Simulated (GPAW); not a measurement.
Entries from a set of simulations; values are calculated unless marked as measured.

```xyz
6
Lattice="2.892 0.000 0.000 1.446 2.505 0.000 0.000 0.000 27.692" Properties=species:S:1:pos:R:3 subject="CO/Ag(111): work function by functional and basis" method="GPAW, PAW setups; slab in vacuum (and 2 further levels or steps)" program="GPAW 26.7.0" settings_of_one_run="mode pw, cutoff 500 eV, PBE, k mesh (12, 12), fermi-dirac smearing, smearing width 0.1 eV, nbands 160, dipole on, probe 6.8 Å" cost="9 runs, 1.9 h in all on 1 thread of Arm Neoverse V1, shared host (the runs of this entry)" notes="The in-plane lattice was kept as typed, which isn’t the functional’s own and leaves some strain; spin-orbit coupling and temperature are left out." work_function_upper_and_lower_face="5.656 and 4.496 eV" dipole_along_the_normal="-0.0468 e Å"
Ag    0.000    0.000    9.000
Ag    1.446    0.835   11.361
Ag    2.892    1.670   13.759
Ag    0.000    0.000   16.152
C     1.446    0.835   17.939
O     1.446    0.835   19.097
```

[Logs are printed without paths, hosts, clocks, repeated set-up lines and the standing remarks that a program may print on its own settings, such as how far it seeks lower states.]

[Hosts, paths, dates, database ids (printed as entryN), source tags and the programs' standing remarks are cut or masked in the printed files.]
